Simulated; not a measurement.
# Dielectric response of GaP (110) films, part 2 of 3

Wanted: ε of zincblende GaP (110) by finite fields on slabs, and the band edges against the vacuum where run.

Plane-wave DFT, PBE, built-in PAW (the session's first sound run).

So far, gap on the k-mesh (eV): step 2 (relaxation, 10 atoms, units 5) 0.972; step 5 (applied field, field -0.05 V/Å) 0.972; step 7 (field 0.05 V/Å, other threshold, other force threshold) 0.971; step 8 (field -0.05 V/Å, other threshold, other force threshold) 0.971; step 10 (16 atoms, units 8) 1.10.

## 11. The relaxed film, single point, 16 atoms, units 8

input.yaml

```yaml
crystal:
  lattice:
    - [3.85373196, 0.0, 0.0]
    - [0.0, 5.45, 0.0]
    - [0.0, 0.0, 31.4880618511]
  atoms:
    - { symbol: Ga, position: [0.5, 0.5569302057, 0.2956298511] }
    - { symbol: P, position: [0.0, 0.7677959718, 0.2753658887] }
    - { symbol: Ga, position: [0.0, -0.0164902708, 0.3417495358] }
    - { symbol: P, position: [0.5, 0.2366900365, 0.3452733158] }
    - { symbol: Ga, position: [0.5, 0.4878326297, 0.4077191609] }
    - { symbol: P, position: [0.0, 0.7415788354, 0.4058064748] }
    - { symbol: Ga, position: [0.0, -0.0132721876, 0.4682514046] }
    - { symbol: P, position: [0.5, 0.2389351761, 0.4694796718] }
    - { symbol: Ga, position: [0.5, 0.4867277829, 0.5317485828] }
    - { symbol: P, position: [0.0, 0.7389351554, 0.5305203407] }
    - { symbol: Ga, position: [0.0, -0.0121674421, 0.5922808318] }
    - { symbol: P, position: [0.5, 0.2415787655, 0.5941935353] }
    - { symbol: Ga, position: [0.5, 0.4835095856, 0.6582504482] }
    - { symbol: P, position: [0.0, 0.7366899178, 0.6547266978] }
    - { symbol: Ga, position: [0.0, 0.0569300328, 0.7043701515] }
    - { symbol: P, position: [0.5, 0.2677958052, 0.7246341084] }
kpoints:
  mp_grid: { grid: [8, 6, 1] }
hamiltonian:
  xc: pbe
scf:
  occupations: { method: fixed }
  convergence: { dr2_threshold: 1.0e-09 }
efield:
  axis: 3
  dipole_correction: true
  ramp_position: 0.97
  ramp_width: 0.06
output:
  eigenvalues: true
  write_potential: true
  write_density: true
  volumetric_format: npy
  elf: true
```

Launch:

```sh
> dft run input.yaml --threads 8 --pin off --max-ram 12288MiB --backend cpu --events-out ev --progress --plain --runs-dir out
```

Run time: 25 s. Hardware: 8 threads of Arm Neoverse V2, shared host; peak memory 2.9 GiB; 3.2 min of CPU time.

The gap is 1.10 eV, with the valence edge 5.23 eV and the conduction edge 4.13 eV under the upper vacuum level.

## 12. Atoms held, 16 atoms, units 8, field 0.05 V/Å

input.yaml, as its differences from that of step 11:

```diff
@@ -28,3 +28,3 @@
   occupations: { method: fixed }
-  convergence: { dr2_threshold: 1.0e-09 }
+  convergence: { dr2_threshold: 1.0e-10 }
 efield:
@@ -34,4 +34,4 @@
   ramp_width: 0.06
+  amplitude: 0.05
 output:
-  eigenvalues: true
   write_potential: true
@@ -39,2 +39 @@
   volumetric_format: npy
-  elf: true
```

It took 26 s on 8 threads; peak memory 2.9 GiB; 3.5 min of CPU time.

The dipole is 0.0866 e·Å, and the gap on the mesh 1.072 eV.

## 13. Single point, 16 atoms, units 8, field -0.05 V/Å

input.yaml, as its differences from that of step 12:

```diff
@@ -34,3 +34,3 @@
   ramp_width: 0.06
-  amplitude: 0.05
+  amplitude: -0.05
 output:
```

Run time: 26 s. Hardware: 8 threads; peak memory 2.9 GiB.

The dipole is -0.0866 e·Å, and the gap on the mesh 1.072 eV.

## 14. Response with the atoms held, 16 atoms, units 8

This step: plane-wave DFT, PBE, built-in PAW; response to a field along the normal, atoms held.

Local field over the applied field, running mean. From the potentials at -0.05 and 0.05 V/Å; running mean over 1.927 Å, taken twice. Table of local field over applied field by z:

z (Å), local field over applied field and a bar:
```
      4.0      0.999 ##############################
      4.5      0.996 ##############################
      5.0      0.990 ##############################
      5.5      0.973 #############################
      6.0      0.933 ############################
      6.5      0.857 #########################
      7.0      0.738 ######################
      7.5      0.584 ################
      8.0      0.417 ###########
      8.5      0.268 ######
      9.0      0.161 ###
      9.5      0.100 #
     10.0      0.079 
     10.5      0.079 
     11.0      0.084 
     11.5      0.089 
     12.0      0.089 
     12.5      0.088 
     13.0      0.088 
     13.5      0.088 
     14.0      0.090 
     14.5      0.091 
     15.0      0.092 
     15.5      0.092 
     16.0      0.092 
     16.5      0.092 
     17.0      0.091 
     17.5      0.090 
     18.0      0.088 
     18.5      0.088 
     19.0      0.088 
     19.5      0.089 
     20.0      0.089 
     20.5      0.084 
     21.0      0.079 
     21.5      0.079 
     22.0      0.101 #
     22.5      0.163 ###
     23.0      0.271 ######
     23.5      0.421 ###########
     24.0      0.588 #################
     24.5      0.741 ######################
     25.0      0.859 #########################
     25.5      0.935 ############################
     26.0      0.973 #############################
     26.5      0.990 ##############################
     27.0      0.996 ##############################
```

The induced dipole is that of a conductor 14.93 Å thick.

## 15. Relaxation, 24 atoms, units 12

This step: plane-wave DFT, PBE, built-in PAW.

System of this step: GaP (110), 12 units. The cell holds 24 atoms: 12 Ga and 12 P. Its edges and angles: a = 3.854 Å, b = 5.450 Å, c = 39.196 Å, α = 90.0°, β = 90.0°, γ = 90.0°. It derives from GaP (zincblende GaP). Vacuum lies along c.

input.yaml

```yaml
crystal:
  lattice:
    - [3.85373196, 0.0, 0.0]
    - [0.0, 5.45, 0.0]
    - [0.0, 0.0, 39.1955257661]
  atoms:
    - { symbol: Ga, position: [0.5, 0.5, 0.229618045] }
    - { symbol: P, position: [0.0, 0.75, 0.229618045] }
    - { symbol: Ga, position: [0.0, 0.0, 0.2787784005] }
    - { symbol: P, position: [0.5, 0.25, 0.2787784005] }
    - { symbol: Ga, position: [0.5, 0.5, 0.3279387559] }
    - { symbol: P, position: [0.0, 0.75, 0.3279387559] }
    - { symbol: Ga, position: [0.0, 0.0, 0.3770991114] }
    - { symbol: P, position: [0.5, 0.25, 0.3770991114] }
    - { symbol: Ga, position: [0.5, 0.5, 0.4262594668] }
    - { symbol: P, position: [0.0, 0.75, 0.4262594668] }
    - { symbol: Ga, position: [0.0, 0.0, 0.4754198223] }
    - { symbol: P, position: [0.5, 0.25, 0.4754198223] }
    - { symbol: Ga, position: [0.5, 0.5, 0.5245801777] }
    - { symbol: P, position: [0.0, 0.75, 0.5245801777] }
    - { symbol: Ga, position: [0.0, 0.0, 0.5737405332] }
    - { symbol: P, position: [0.5, 0.25, 0.5737405332] }
    - { symbol: Ga, position: [0.5, 0.5, 0.6229008886] }
    - { symbol: P, position: [0.0, 0.75, 0.6229008886] }
    - { symbol: Ga, position: [0.0, 0.0, 0.6720612441] }
    - { symbol: P, position: [0.5, 0.25, 0.6720612441] }
    - { symbol: Ga, position: [0.5, 0.5, 0.7212215995] }
    - { symbol: P, position: [0.0, 0.75, 0.7212215995] }
    - { symbol: Ga, position: [0.0, 0.0, 0.770381955] }
    - { symbol: P, position: [0.5, 0.25, 0.770381955] }
kpoints:
  mp_grid: { grid: [8, 6, 1] }
hamiltonian:
  xc: pbe
scf:
  occupations: { method: fixed }
  convergence: { dr2_threshold: 1.0e-09 }
efield:
  axis: 3
  dipole_correction: true
  ramp_position: 0.97
  ramp_width: 0.06
relax:
  f_tol: 0.003
  max_steps: 100
output:
  write_potential: true
  write_density: true
  volumetric_format: npy
```

It took 3.6 min on 8 threads; peak memory 4.5 GiB; 28 min of CPU time.

The steps of the relaxation:

```
step  energy less that of the first step (eV)  largest force component (eV/Å)
   1                                   0.0000                          1.4856
   2                                  -0.9930                          0.8414
   3                                  -1.3645                          0.2563
   4                                  -1.4167                          0.0806
   5                                  -1.4186                          0.0061
   6                                  -1.4186                          0.0023
```

The run keeps the 2 symmetry operations that it works with, so distortions that break them were not tested.

The atoms that moved most (Å):

```
atom     dx      dy      dz  length
 Ga1  0.000   0.331   0.247   0.413
Ga23  0.000   0.331  -0.247   0.413
  P2  0.000   0.119  -0.389   0.407
 P24  0.000   0.119   0.389   0.407
 Ga3  0.000  -0.069  -0.225   0.235
Ga21  0.000  -0.069   0.225   0.235
 P20  0.000  -0.024   0.133   0.136
  P6  0.000  -0.024  -0.133   0.136
```

Running mean over 1.927 Å of the planar mean; the ramp of the sawtooth is left out. The electron's electrostatic potential energy less the highest filled level by z:

z (Å), electron's electrostatic potential energy less the highest filled level (eV) and a bar from the least value:
```
        4       5.22 ##############################
        6       5.18 ##############################
        8       0.23 ##############
       10      -3.89 
       12      -3.40 ##
       14      -3.46 #
       16      -3.50 #
       18      -3.50 #
       20      -3.51 #
       22      -3.51 #
       24      -3.52 #
       26      -3.50 #
       28      -3.62 #
       30      -3.22 ##
       32       4.03 ##########################
       34       5.22 ##############################
```

The relaxation took 6 steps and lowered the energy by 1.4 eV; the largest force on the free atoms ends at 0.0023 eV/Å.

The gap is 1.08 eV, with the valence edge 5.22 eV and the conduction edge 4.14 eV under the upper vacuum level.

## 16. Comparing the runs

Times are for 8 threads of Arm Neoverse V2, shared host. The series side by side:

```
no.  units  gap by band count (eV)  ionisation energy, upper face (eV)  electron affinity, upper face (eV)     time  memory (GiB)
  1      5                  0.9722                               5.257                               4.285     40 s           1.6
  2      8                   1.099                               5.233                               4.134     98 s           2.7
  3     12                   1.083                               5.220                               4.137  3.6 min           4.5
```

The valence density, planar mean (5) oscillates, so the rows of the table below give means over windows of 1 Å about each position, cut where the curve ends. Its maxima inside the range that stand out by 2 % of the span (Å: e/Å³): 9.3: 0.938, 10.9: 0.977, 12.9: 0.976, 14.9: 0.977, 16.4: 0.938. Its minima: 10.0: 0.245, 11.9: 0.190, 13.9: 0.190, 15.7: 0.245.

The runs together. Table of valence density, planar mean by z; means over each step:

```
z (Å)  5 (e/Å³)  8 (e/Å³)  12 (e/Å³)
    5    4.0e-5    4.7e-5     5.6e-5
    6    6.7e-4    7.8e-4     9.4e-4
    7    0.0114    0.0131     0.0156
    8     0.105     0.113      0.122
    9     0.525     0.541      0.573
   10     0.381     0.391      0.386
   11     0.616     0.590      0.565
   12     0.244     0.253      0.274
   13     0.617     0.610      0.588
   14     0.239     0.285      0.314
   15     0.633     0.582      0.553
   16     0.525     0.289      0.323
   17     0.319     0.577      0.543
   18    0.0647     0.334      0.354
   19   0.00500     0.530      0.511
   20    2.9e-4     0.293      0.378
   21    1.8e-5     0.586      0.487
   22    1.1e-6     0.594      0.415
   23         0     0.225      0.451
   24         0    0.0458      0.430
   25         0   0.00317      0.436
```

## 17. Single point on the relaxed film, 24 atoms, units 12

input.yaml

```yaml
crystal:
  lattice:
    - [3.85373196, 0.0, 0.0]
    - [0.0, 5.45, 0.0]
    - [0.0, 0.0, 39.1955257661]
  atoms:
    - { symbol: Ga, position: [0.5, 0.5607893321, 0.2359191967] }
    - { symbol: P, position: [0.0, 0.7717989969, 0.2196943095] }
    - { symbol: Ga, position: [0.0, -0.0126880495, 0.2730468672] }
    - { symbol: P, position: [0.5, 0.2405135051, 0.2757872608] }
    - { symbol: Ga, position: [0.5, 0.4917370314, 0.32591646] }
    - { symbol: P, position: [0.0, 0.7455238406, 0.3245365363] }
    - { symbol: Ga, position: [0.0, -0.0096831252, 0.3747857476] }
    - { symbol: P, position: [0.5, 0.2426083472, 0.3754850372] }
    - { symbol: Ga, position: [0.5, 0.4914523671, 0.4252904017] }
    - { symbol: P, position: [0.0, 0.7435246312, 0.4249412979] }
    - { symbol: Ga, position: [0.0, -0.0088486289, 0.4749093729] }
    - { symbol: P, position: [0.5, 0.243272092, 0.4751456299] }
    - { symbol: Ga, position: [0.5, 0.4911513624, 0.5250906223] }
    - { symbol: P, position: [0.0, 0.7432720841, 0.5248543746] }
    - { symbol: Ga, position: [0.0, -0.0085476575, 0.574709594] }
    - { symbol: P, position: [0.5, 0.2435246066, 0.5750587063] }
    - { symbol: Ga, position: [0.5, 0.4903168293, 0.6252142476] }
    - { symbol: P, position: [0.0, 0.742608306, 0.6245149672] }
    - { symbol: Ga, position: [0.0, -0.0082630369, 0.674083538] }
    - { symbol: P, position: [0.5, 0.2455237751, 0.6754634666] }
    - { symbol: Ga, position: [0.5, 0.487311849, 0.7269531272] }
    - { symbol: P, position: [0.0, 0.7405134171, 0.7242127442] }
    - { symbol: Ga, position: [0.0, 0.0607892288, 0.7640808045] }
    - { symbol: P, position: [0.5, 0.2717988962, 0.7803056898] }
kpoints:
  mp_grid: { grid: [8, 6, 1] }
hamiltonian:
  xc: pbe
scf:
  occupations: { method: fixed }
  convergence: { dr2_threshold: 1.0e-09 }
efield:
  axis: 3
  dipole_correction: true
  ramp_position: 0.97
  ramp_width: 0.06
output:
  eigenvalues: true
  dos: { projected: true, e_range: [-7, 7] }
  write_potential: true
  write_density: true
  volumetric_format: npy
checkpoint:
  write: end12.run
  compress: false
  write_wavefunctions: false
```

Elapsed: 54 s, on 8 threads; peak memory 5 GiB; 7 min of CPU time.

Running mean over 1.927 Å of the planar mean; the ramp of the sawtooth is left out. Electron's electrostatic potential energy less the highest filled level against z:

```
z (Å)  electron's electrostatic potential energy less the highest filled level (eV)
    4                                                                          5.22
    6                                                                          5.18
    8                                                                         0.226
   10                                                                         -3.89
   12                                                                         -3.40
   14                                                                         -3.46
   16                                                                         -3.50
   18                                                                         -3.50
   20                                                                         -3.51
   22                                                                         -3.51
   24                                                                         -3.52
   26                                                                         -3.50
   28                                                                         -3.62
   30                                                                         -3.22
   32                                                                          4.03
   34                                                                          5.22
```

The gap is 1.08 eV, with the valence edge 5.22 eV and the conduction edge 4.14 eV under the upper vacuum level.

## 18. Single point, 24 atoms, units 12, field 0.05 V/Å

input.yaml, as its differences from that of step 17:

```diff
@@ -36,3 +36,3 @@
   occupations: { method: fixed }
-  convergence: { dr2_threshold: 1.0e-09 }
+  convergence: { dr2_threshold: 1.0e-10 }
 efield:
@@ -42,5 +42,4 @@
   ramp_width: 0.06
+  amplitude: 0.05
 output:
-  eigenvalues: true
-  dos: { projected: true, e_range: [-7, 7] }
   write_potential: true
@@ -48,5 +47 @@
   volumetric_format: npy
-checkpoint:
-  write: end12.run
-  compress: false
-  write_wavefunctions: false
```

Wall time 57 s (8 threads); peak memory 5 GiB.

The dipole is 0.128 e·Å, and the gap on the mesh 1.031 eV.

## 19. Atoms held, 24 atoms, units 12, field -0.05 V/Å

input.yaml, as its differences from that of step 18:

```diff
@@ -42,3 +42,3 @@
   ramp_width: 0.06
-  amplitude: 0.05
+  amplitude: -0.05
 output:
```

The job ended after 57 s (8 threads; peak memory 5 GiB; 7.5 min of CPU time).

The dipole is -0.128 e·Å, and the gap on the mesh 1.031 eV.

## 20. Response with the atoms held, 24 atoms, units 12

This step: plane-wave DFT, PBE, built-in PAW; response to a field along the normal, atoms held.

Local field over the applied field, running mean. From the potentials at -0.05 and 0.05 V/Å; running mean over 1.927 Å, taken twice. The local field over applied field by z:

z (Å), local field over applied field and a bar:
```
        4      0.999 ##############################
        5      0.988 ##############################
        6      0.926 ############################
        7      0.721 #####################
        8      0.397 ##########
        9      0.151 ##
       10      0.078 
       11      0.085 
       12      0.089 
       13      0.088 
       14      0.090 
       15      0.093 
       16      0.093 
       17      0.093 
       18      0.093 #
       19      0.093 #
       20      0.093 #
       21      0.093 #
       22      0.093 
       23      0.093 
       24      0.093 
       25      0.091 
       26      0.088 
       27      0.089 
       28      0.087 
       29      0.078 
       30      0.124 ##
       31      0.337 ########
       32      0.662 ###################
       33      0.900 ###########################
       34      0.983 #############################
```

The induced dipole is that of a conductor 22.02 Å thick.

## 21. Relaxing in the field, 24 atoms, units 12, field 0.05 V/Å

This step: plane-wave DFT, PBE, built-in PAW.

The same pair of relaxations in the field for this thickness.

input.yaml, as its differences from that of step 19:

```diff
@@ -42,3 +42,6 @@
   ramp_width: 0.06
-  amplitude: -0.05
+  amplitude: 0.05
+relax:
+  f_tol: 0.0006
+  max_steps: 70
 output:
```

Wall time 1.7 min (8 threads); peak memory 4.5 GiB; 14 min of CPU time.

No atom moved by 0.005 Å in the relaxation.

The relaxation took 3 steps and lowered the energy by 5.7e-5 eV; the largest force on the free atoms ends at 4.1e-4 eV/Å.

The dipole is 0.130 e·Å, and the gap on the mesh 1.041 eV.

## 22. Field on, atoms free, 24 atoms, units 12, field -0.05 V/Å

input.yaml, as its differences from that of step 21:

```diff
@@ -42,3 +42,3 @@
   ramp_width: 0.06
-  amplitude: 0.05
+  amplitude: -0.05
 relax:
```

Elapsed: 1.8 min, on 8 threads; peak memory 4.5 GiB; 14 min of CPU time.

Hardly anything moved in the relaxation; the energy changed by under 0.2 meV an atom.

The relaxation took 3 steps and lowered the energy by 5.7e-5 eV; the largest force on the free atoms ends at 4.1e-4 eV/Å.

The dipole is -0.130 e·Å, and the gap on the mesh 1.041 eV.

## 23. Response with the atoms relaxed, 24 atoms, units 12

This step: plane-wave DFT, PBE, built-in PAW; response to a field along the normal, atoms relaxed.

Numbers from this step:

```yaml
equivalent_conductor_thickness_p_eps_0ae: 22.40 Å
inner_field_over_outer_field: 0.07739
local_eps_in_the_middle: 12.92
```

Local field over the applied field, running mean. From the potentials at -0.05 and 0.05 V/Å; running mean over 1.927 Å, taken twice. Table of local field over applied field by z:

z (Å), local field over applied field and a bar:
```
        4      0.999 ##############################
        5      0.988 ##############################
        6      0.921 ############################
        7      0.717 #####################
        8      0.409 ############
        9      0.138 ###
       10      0.040 
       11      0.063 #
       12      0.083 #
       13      0.080 #
       14      0.071 #
       15      0.074 #
       16      0.079 #
       17      0.077 #
       18      0.075 #
       19      0.077 #
       20      0.078 #
       21      0.075 #
       22      0.076 #
       23      0.079 #
       24      0.077 #
       25      0.071 #
       26      0.076 #
       27      0.084 #
       28      0.071 #
       29      0.039 
       30      0.102 ##
       31      0.350 ##########
       32      0.663 ###################
       33      0.892 ###########################
       34      0.982 #############################
```

The induced dipole is that of a conductor 22.40 Å thick.

## 24. Electronic ε from the series

This step: plane-wave DFT, PBE, built-in PAW; permittivity from the thickness series, atoms held.

Each added layer adds t(1 − 1/ε) to the dipole term, so the slope against thickness gives ε without a choice of where the film ends.

This step gave:

- slope: 0.9065
- intercept of the fit: 2.101 Å
- ε of the interior: 10.69

Equivalent conductor thickness against distance between the outer atoms:

```
distance between the outer atoms (Å)  equivalent conductor thickness (Å)
                                8.26                                9.59
                               14.15                                14.9
                               21.97                                22.0
```

By hand, from the thinnest and the thickest film: slope = (22.018 − 9.588) / (21.973 − 8.260) = 0.906, so ε = 1/(1 − 0.906) = 10.7.

[end of part 2 of 3]

[Logs are printed without paths, hosts, clocks, repeated set-up lines and the standing remarks that a program may print on its own settings, such as how far it seeks lower states.]

[Hosts, paths, dates, database ids (printed as entryN), source tags and the programs' standing remarks are cut or masked in the printed files.]

[Maps of the electrostatic potential energy from the program leave out the sawtooth potential of an applied field or a dipole correction, so their vacuum need not be flat; planar profiles and work functions include it.]
